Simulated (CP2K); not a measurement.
# Core excitations of hydrogen sulfide

Wanted: line positions and strengths at the S L₂,₃ edge of hydrogen sulfide.

Calculated with CP2K 2026.2; linear-response TDDFT with core-valence separation, all-electron GAPW.

### 1. The starting structure

Bond lengths: S1–H2 1.341 Å, S1–H3 1.341 Å. Angles: H2–S1–H3 93.4°.

### 2. Geometry

The start structure is a rough guess, built from the bonding pattern.

Input file run.inp:

```
&GLOBAL
  PROJECT mol
  RUN_TYPE GEO_OPT
  PRINT_LEVEL LOW
  PREFERRED_DIAG_LIBRARY SCALAPACK
&END GLOBAL
&MOTION
  &GEO_OPT
    OPTIMIZER BFGS
    MAX_ITER 60
    MAX_FORCE 6.0E-4
    MAX_DR 6.0E-3
    RMS_DR 3.0E-3
  &END GEO_OPT
&END MOTION
&FORCE_EVAL
  &DFT
    BASIS_SET_FILE_NAME BASIS_MOLOPT_UZH
    POTENTIAL_FILE_NAME POTENTIAL_UZH
    CHARGE 0
    &MGRID
      CUTOFF 320
      REL_CUTOFF 40
    &END MGRID
    &SCF
      EPS_SCF 1.0E-6
      MAX_SCF 60
    &END SCF
    &XC
      &XC_FUNCTIONAL PBE
      &END XC_FUNCTIONAL
    &END XC
  &END DFT
  &SUBSYS
    &CELL
      ABC 9 9 9
      PERIODIC XYZ
    &END CELL
    &TOPOLOGY
      &CENTER_COORDINATES
      &END CENTER_COORDINATES
    &END TOPOLOGY
    &COORD
      S    -0.036100    0.612200    0.000000
      H    -0.956000   -0.363500    0.000000
      H     0.992100   -0.248700    0.000000
    &END COORD
    &KIND S
      BASIS_SET TZV2P-MOLOPT-PBE-GTH-q6
      POTENTIAL GTH-PBE-q6
    &END KIND
    &KIND H
      BASIS_SET TZV2P-MOLOPT-PBE-GTH-q1
      POTENTIAL GTH-PBE-q1
    &END KIND
  &END SUBSYS
&END FORCE_EVAL
```

Run with:

```sh
> OMP_NUM_THREADS=2 cp2k.psmp -i run.inp -o run.out
```

Numbers of over 12 decimals in the logs are rounded to 6 here.

The log of the run:

```text
 [... set-up and first SCF ...]
    11 DIIS/Diag.  0.32E-06    0.2     0.00000042       -11.3903157297 -4.37E-11
  *** SCF run converged in    11 steps ***
  Electronic density on regular grids:         -8.0000000001       -0.0000000001
  Core density on regular grids:                7.9999999992       -0.0000000008
  Total charge density on r-space grids:       -0.0000000009
  Total charge density g-space grids:          -0.0000000009
  Overlap energy of the core charge distribution:               2.47655e-07
[...]
Total charge density on r-space grids:       -0.0000000008
  Total charge density g-space grids:          -0.0000000008
  Overlap energy of the core charge distribution:               2.02585e-07
  Self energy of the core charge distribution:                -26.985541
  Core Hamiltonian energy:                                      6.323518
  Hartree energy:                                              12.192430
  Exchange-correlation energy:                                 -2.920878
  Total energy:                                               -11.390472
 ENERGY| Total FORCE_EVAL ( QS ) energy [hartree]            -11.390472
```

It took 9.5 s on 2 threads of Arm Neoverse V2, shared host; peak memory 0.49 GiB; 17 s of CPU time.

The optimisation converged. Bond lengths (Å): S–H 1.350.

### 3. S L₂,₃ edge, PBEh(45%), aug-cc-pVTZ

One atom of each bonding pattern is excited: S1 (bonded to 2 H).

Input file run.inp:

```
&GLOBAL
  PROJECT mol
  RUN_TYPE ENERGY
  PRINT_LEVEL LOW
  PREFERRED_DIAG_LIBRARY SCALAPACK
&END GLOBAL
&FORCE_EVAL
  &DFT
    BASIS_SET_FILE_NAME EMSL_BASIS_SETS
    POTENTIAL_FILE_NAME POTENTIAL
    AUTO_BASIS RI_XAS MEDIUM
    CHARGE 0
    &MGRID
      CUTOFF 300
      REL_CUTOFF 50
      NGRIDS 5
    &END MGRID
    &QS
      METHOD GAPW
    &END QS
    &POISSON
      PERIODIC NONE
      PSOLVER WAVELET
    &END POISSON
    &SCF
      SCF_GUESS ATOMIC
      EPS_SCF 1.0E-07
      MAX_SCF 60
    &END SCF
    &RELATIVISTIC
      METHOD ZORA
      ZORA_TYPE MP
      TRANSFORMATION ATOM
    &END RELATIVISTIC
    &XC
      &XC_FUNCTIONAL
        &HYB_GGA_XC_PBEH
          _BETA 0.45
        &END HYB_GGA_XC_PBEH
      &END XC_FUNCTIONAL
      &HF
        FRACTION 0.45
        &MEMORY
          MAX_MEMORY 3000
        &END MEMORY
      &END HF
    &END XC
    &XAS_TDP
      &DONOR_STATES
        DEFINE_EXCITED BY_INDEX
        ATOM_LIST 1
        STATE_TYPES 2p
        N_SEARCH 5
        LOCALIZE
      &END DONOR_STATES
      TAMM_DANCOFF T
      N_EXCITED 16
      EXCITATIONS RCS_SINGLET
      EXCITATIONS RCS_TRIPLET
      SOC
      GRID S 150 200
      &KERNEL
        RI_REGION 3
        &XC_FUNCTIONAL
          &HYB_GGA_XC_PBEH
            _BETA 0.45
          &END HYB_GGA_XC_PBEH
        &END XC_FUNCTIONAL
        &EXACT_EXCHANGE
          FRACTION 0.45
        &END EXACT_EXCHANGE
      &END KERNEL
    &END XAS_TDP
    &LOCALIZE
    &END LOCALIZE
  &END DFT
  &SUBSYS
    &CELL
      ABC 10 10 10
      PERIODIC NONE
    &END CELL
    &TOPOLOGY
      &CENTER_COORDINATES
      &END CENTER_COORDINATES
    &END TOPOLOGY
    &COORD
      S    -0.036967    0.627158    0.000000
      H    -0.945818   -0.370416    0.000000
      H     0.982785   -0.256741    0.000000
    &END COORD
    &KIND S
      BASIS_SET aug-cc-pVTZ
      POTENTIAL ALL
    &END KIND
    &KIND H
      BASIS_SET aug-cc-pVTZ
      POTENTIAL ALL
    &END KIND
  &END SUBSYS
&END FORCE_EVAL
```

The log of the run:

```text
[banner, memory and clock lines left out]
 [... set-up lines ...]
 [... banner ...]
 TOTAL NUMBERS AND MAXIMUM NUMBERS
  Total number of            - Atomic kinds:                                   2
                             - Atoms:                                          3
                             - Shell sets:                                    31
                             - Shells:                                        34
                             - Primitive Cartesian functions:                 53
                             - Cartesian basis functions:                    109
                             - Spherical basis functions:                     96
  Maximum angular momentum of the orbital basis functions:                     3
 SCF PARAMETERS         Density guess:                                    ATOMIC
                        max_scf:                                              60
                        max_scf_history:                                       0
                        max_diis:                                              4
                        eps_scf:                                        1.00E-07
                        eps_scf_history:                                0.00E+00
                        eps_diis:                                       1.00E-01
                        eps_eigval:                                     1.00E-05
                        level_shift [a.u.]:                             0.000000
                        Mixing method:                           DIRECT_P_MIXING
                        No outer SCF
 Extrapolation method: initial_guess
 Number of electrons:                                                         18
 Number of occupied orbitals:                                                  9
 Number of molecular orbitals:                                                 9
 Number of orbital functions:                                                 96
 Number of independent orbital functions:                                     96
 SCF WAVEFUNCTION OPTIMIZATION
  Step     Update method      Time    Convergence         Total energy    Change
     1 P_Mix/Diag. 0.40E+00    3.2     0.32104912      -400.7982685387 -4.01E+02
     2 P_Mix/Diag. 0.40E+00    0.7     0.18775699      -400.7849668862  1.33E-02
     3 P_Mix/Diag. 0.40E+00    0.7     0.11037452      -400.7879674968 -3.00E-03
     4 P_Mix/Diag. 0.40E+00    0.7     0.06509211      -400.7940659864 -6.10E-03
     5 DIIS/Diag.  0.55E-02    0.7     0.03757536      -400.7993563963 -5.29E-03
     6 DIIS/Diag.  0.66E-03    0.7     0.00053473      -400.8098039795 -1.04E-02
     7 DIIS/Diag.  0.15E-03    0.7     0.00027369      -400.8098045228 -5.43E-07
     8 DIIS/Diag.  0.15E-03    0.7     0.00019931      -400.8098045181  4.72E-09
     9 DIIS/Diag.  0.41E-04    0.7     0.00002905      -400.8098045487 -3.07E-08
    10 DIIS/Diag.  0.86E-05    0.7     0.00000475      -400.8098045501 -1.40E-09
    11 DIIS/Diag.  0.72E-06    0.7     0.00000037      -400.8098045502 -4.79E-11
    12 DIIS/Diag.  0.13E-06    0.7     0.00000004      -400.8098045502 -3.41E-13
  *** SCF run converged in    12 steps ***
  Electronic density on regular grids:         -9.5588242124        8.4411757876
  Core density on regular grids:               18.0000000000       -0.0000000000
  Hard and soft densities (Lebedev):          -43.2126712977      -34.7714953198
  Total Rho_soft + Rho1_hard - Rho1_soft      -18.0000001903
  Total charge density (r-space):              -0.0000001903
  Total Rho_soft + Rho0_soft (g-space):        -0.0000002035
  Overlap energy of the core charge distribution:               5.27468e-07
  Self energy of the core charge distribution:               -174.764440
  Core Hamiltonian energy:                                   -228.982888
  Hartree energy:                                              40.626110
  Exchange-correlation energy:                                 -2.386476
  Hartree-Fock Exchange energy:                               -11.578604
  GAPW| Exc from hard and soft atomic rho1:                   -12.350659
  GAPW| local Eh = 1 center integrals:                        -11.372848
  Total energy:                                              -400.809805
  !===========================================================================!
  !                              XAS TDP                                      !
  !    Starting TDDFPT driven X-rays absorption spectroscopy calculations     !
  !===========================================================================!
  # Create and initialize the XAS_TDP environment
 LOCALIZE| The spread relative to a set of orbitals is computed
 LOCALIZE| Orbitals to be localized: Those with index between          1 and        5
 LOCALIZE| Spread defined by the Berry phase operator
 LOCALIZE| Optimal unitary transformation generated by Jacobi algorithm
  XAS_TDP| Reference calculation: Restricted Closed-Shell Kohn-Sham
  XAS_TDP| Tamm-Dancoff Approximation (TDA): On
  XAS_TDP| Transition Dipole Representation: VELOCITY
  XAS_TDP| EPS_PGF_XAS: 1.0E-05 (= EPS_PGF_ORB)
  XAS_TDP| EPS_FILTER: 1.0E-10
  XAS_TDP| Radial Grid(s) Info: Kind,  na,  nr
                                   S, 150, 200
  XAS_TDP| RI Region's Radius:  3.00 Ang
  XAS_TDP| XC Kernel Functional(s) used for the kernel:
 [... set-up lines ...]
  XAS_TDP| Exact Exchange Kernel: Yes
  EXACT_EXCHANGE| Scale: 0.450
  EXACT_EXCHANGE| Potential : Coulomb
  EXACT_EXCHANGE| EPS_SCREENING: 1.0E-08
  XAS_TDP| Overlap matrix occupation:  1.00
  # Localizing core orbitals for better identification
    Spread Functional     sum_in -w_i ln(|z_in|^2)    sum_in w_i(1-|z_in|^2)
                          sum_in w_i(1-|z_in|^2)/n
    Initial Spread (Berry) :                 1.0139401010        1.0082914325
                                             0.2016582865
    Localization by iterative Jacobi rotation
    Localization  for spin   1 converged in   2576 iterations
    Spread Functional     sum_in -w_i ln(|z_in|^2)    sum_in w_i(1-|z_in|^2)
                          sum_in w_i(1-|z_in|^2)/n
    Total Spread (Berry) :                   0.8054066609        0.8025087645
                                             0.1605017529
  # Diagonalize localized MOs wrt the KS matrix in the subspace of each excited
    atom for better donor state identification.
  # Assign the relevant subset of the    5  lowest energy MOs to excited atoms
                    Associated    Associated        Distance to   MO spread (Ang^2)
  Spin  MO index    atom index     atom kind    MO center (Ang)   -w_i ln(|z_ij|^2)
     1         1             1             S          9.434E-07           3.542E-03
     1         2             1             S          1.782E-03           7.580E-02
     1         3             1             S          3.042E-04           6.832E-02
     1         4             1             S          1.507E-03           6.825E-02
     1         5             1             S          7.360E-05           6.802E-02
  # Integrating the xc kernel on the atomic grids ...
      Excited atom, natoms in RI_REGION:
                 1                    3
  # Computing the RI 3-center Coulomb integrals ...
  # Computing the RI 3-center Exchange integrals for batch    1(/   1) of 1 atoms of kind: S
  # Start of calculations for donor state of type 2p for atom   1 of kind S
    The following localized MO(s) have been associated with the donor state(s)
    based on the overlap with the components of a minimal STO basis:
                                             Spin   MO index     overlap(sum)
                                                1          3          1.06724
                                                1          4          1.06242
                                                1          5          0.99709
    The next best overlap for spin 1 is 0.00807 for MO with index    2
    Mulliken population analysis retricted to the associated MO(s) yields:
                                                  Spin  MO index     charge
                                                     1         3      1.018
                                                     1         4      1.012
                                                     1         5      1.001
    Calculations done:
    First singlet XAS excitation energy (eV):                163.030020
    First triplet XAS excitation energy (eV):                162.602197
    First SOC XAS excitation energy (eV):                    162.299027
  !===========================================================================!
  !     End of TDDFPT driven X-rays absorption spectroscopy calculations      !
  !===========================================================================!
 ENERGY| Total FORCE_EVAL ( QS ) energy [hartree]           -400.809805
```

Run time: 20 s. Hardware: 2 threads; peak memory 0.96 GiB; 34 s of CPU time.

96 basis functions. The leading line of an atom is its first one with 35 % of the strongest within 2.5 eV of its lowest line over the strength cut. The first lines with a strength over 0.0003, states within 0.01 eV together:

| atom | energy (eV) | states | strength, one atom |
| --- | --- | --- | --- |
| S1 (bonded to 2 H) | 162.33 | 1 | 0.0006 |
|  | 162.66 | 1 | 0.0027 |
|  | 162.90 | 1 | 0.0025 |
|  | 163.16 | 2 | 0.0003 |
|  | 163.50 | 1 | 0.0050 |
|  | 163.52 | 1 | 0.0012 |
|  | 163.61 | 1 | 0.0025 |

Broadened with Gaussians of full width 0.5 eV, alike atoms added (oscillator strength per eV; rows of zeros left out):

| E (eV) | sum |
| --- | --- |
| 162.25 | 0.002 |
| 162.50 | 0.006 |
| 162.75 | 0.009 |
| 163.00 | 0.007 |
| 163.25 | 0.010 |
| 163.50 | 0.019 |
| 163.75 | 0.016 |
| 164.00 | 0.008 |
| 164.25 | 0.007 |
| 164.50 | 0.014 |
| 164.75 | 0.011 |
| 165.00 | 0.003 |
| 165.75 | 0.002 |
| 166.00 | 0.008 |
| 166.25 | 0.011 |
| 166.50 | 0.006 |
| 166.75 | 0.004 |
| 167.00 | 0.012 |
| 167.25 | 0.018 |
| 167.50 | 0.020 |
| 167.75 | 0.038 |
| 168.00 | 0.034 |
| 168.25 | 0.016 |
| 168.50 | 0.008 |
| 168.75 | 0.016 |
| 169.00 | 0.024 |
| 169.25 | 0.011 |
| 169.50 | 0.001 |
| 170.25 | 0.001 |
| 170.50 | 0.004 |
| 170.75 | 0.008 |
| 171.00 | 0.005 |
| 171.25 | 0.006 |
| 171.50 | 0.005 |
| 171.75 | 0.005 |
| 172.00 | 0.011 |
| 172.25 | 0.015 |
| 172.50 | 0.010 |
| 172.75 | 0.003 |
| 173.00 | 0.002 |
| 173.25 | 0.006 |

### 4. GW2X correction, S L₂,₃ edge

Changed: GW2X switched on. The orbitals of the earlier run with this functional and basis are copied in, so most of the SCF is skipped.

Changes to run.inp since step 3:

```diff
@@ -25,3 +25,3 @@
     &SCF
-      SCF_GUESS ATOMIC
+      SCF_GUESS RESTART
       EPS_SCF 1.0E-07
@@ -72,2 +72,4 @@
       &END KERNEL
+      &GW2X
+      &END GW2X
     &END XAS_TDP
```

The log of the run:

```text
 [... SCF ...]
 Total energy:                                              -400.809805
 [...]
  # Start of calculations for donor state of type 2p for atom   1 of kind S
    The following localized MO(s) have been associated with the donor state(s)
    based on the overlap with the components of a minimal STO basis:
                                             Spin   MO index     overlap(sum)
                                                1          3          1.06724
                                                1          4          1.06242
                                                1          5          0.99709
    The next best overlap for spin 1 is 0.00807 for MO with index    2
    Mulliken population analysis retricted to the associated MO(s) yields:
                                                  Spin  MO index     charge
                                                     1         3      1.018
                                                     1         4      1.012
                                                     1         5      1.001
    - GW2X correction for donor MO with spin  1 and MO index    3:
                             iteration                convergence (eV)
                                     1                        9.671904
                                     2                        0.945584
                                     3                       -0.031086
                                     4                       -0.021162
[...]
Final GW2X shift for this donor MO (eV):   2.678040
    - GW2X correction for donor MO with spin  1 and MO index    4:
                             iteration                convergence (eV)
[...]
Final GW2X shift for this donor MO (eV):   2.691493
    - GW2X correction for donor MO with spin  1 and MO index    5:
                             iteration                convergence (eV)
[...]
4                        0.067670
                                     5                        0.000289
      Final GW2X shift for this donor MO (eV):   2.726772
    Calculations done:
    First singlet XAS excitation energy (eV):                165.721511
    First triplet XAS excitation energy (eV):                165.280490
    First SOC XAS excitation energy (eV):                    164.981965
    Ionization potentials for XPS (GW2X + SOC):              170.867931
                                                             169.773892
                                                             169.686823
  !===========================================================================!
  !     End of TDDFPT driven X-rays absorption spectroscopy calculations      !
  !===========================================================================!
 ENERGY| Total FORCE_EVAL ( QS ) energy [hartree]           -400.224297
```

Run time: 12 s. Hardware: 2 threads; peak memory 0.98 GiB; 21 s of CPU time.

The closing ENERGY line (-400.224 Ha) differs from the SCF total energy (-400.810 Ha); it is printed after the GW2X step and isn't used here.

The lowest line over the strength cut lies at 165.02 eV, against 162.33 eV (PBEh(45%), aug-cc-pVTZ).

Core ionisation energies at this level: S1 169.69/169.77/170.87 eV; the 2p½ level lies 1.14 eV above the 2p3/2 pair.

### 5. Another functional, S L₂,₃ edge

Changed: functional from PBEh(45%) to PBE.

Changes to run.inp since step 3:

```diff
@@ -36,12 +36,5 @@
       &XC_FUNCTIONAL
-        &HYB_GGA_XC_PBEH
-          _BETA 0.45
-        &END HYB_GGA_XC_PBEH
+        &PBE
+        &END PBE
       &END XC_FUNCTIONAL
-      &HF
-        FRACTION 0.45
-        &MEMORY
-          MAX_MEMORY 3000
-        &END MEMORY
-      &END HF
     &END XC
@@ -64,9 +57,5 @@
         &XC_FUNCTIONAL
-          &HYB_GGA_XC_PBEH
-            _BETA 0.45
-          &END HYB_GGA_XC_PBEH
+          &PBE
+          &END PBE
         &END XC_FUNCTIONAL
-        &EXACT_EXCHANGE
-          FRACTION 0.45
-        &END EXACT_EXCHANGE
       &END KERNEL
```

The log of the run:

```text
 [... SCF ...]
 Total energy:                                              -400.744601
 [...]
  # Start of calculations for donor state of type 2p for atom   1 of kind S
    The following localized MO(s) have been associated with the donor state(s)
    based on the overlap with the components of a minimal STO basis:
                                             Spin   MO index     overlap(sum)
                                                1          3          1.06870
[...]
1         5      1.001
    Calculations done:
    First singlet XAS excitation energy (eV):                154.469491
    First triplet XAS excitation energy (eV):                154.355799
    First SOC XAS excitation energy (eV):                    154.019124
  !===========================================================================!
  !     End of TDDFPT driven X-rays absorption spectroscopy calculations      !
  !===========================================================================!
 ENERGY| Total FORCE_EVAL ( QS ) energy [hartree]           -400.744601
```

Elapsed: 15 s, on 2 threads; peak memory 0.72 GiB.

The lowest line over the strength cut lies at 154.09 eV, against 162.33 eV (PBEh(45%), aug-cc-pVTZ).

(Continued in part 2 of 2.)

[Banner, clock and machine lines of the logs are left out without a mark of their own.]

[Logs are printed without paths, hosts, clocks, repeated set-up lines and the standing remarks that a program may print on its own settings, such as how far it seeks lower states.]

[Hosts, paths, dates, database ids (printed as entryN), source tags and the programs' standing remarks are cut or masked in the printed files.]
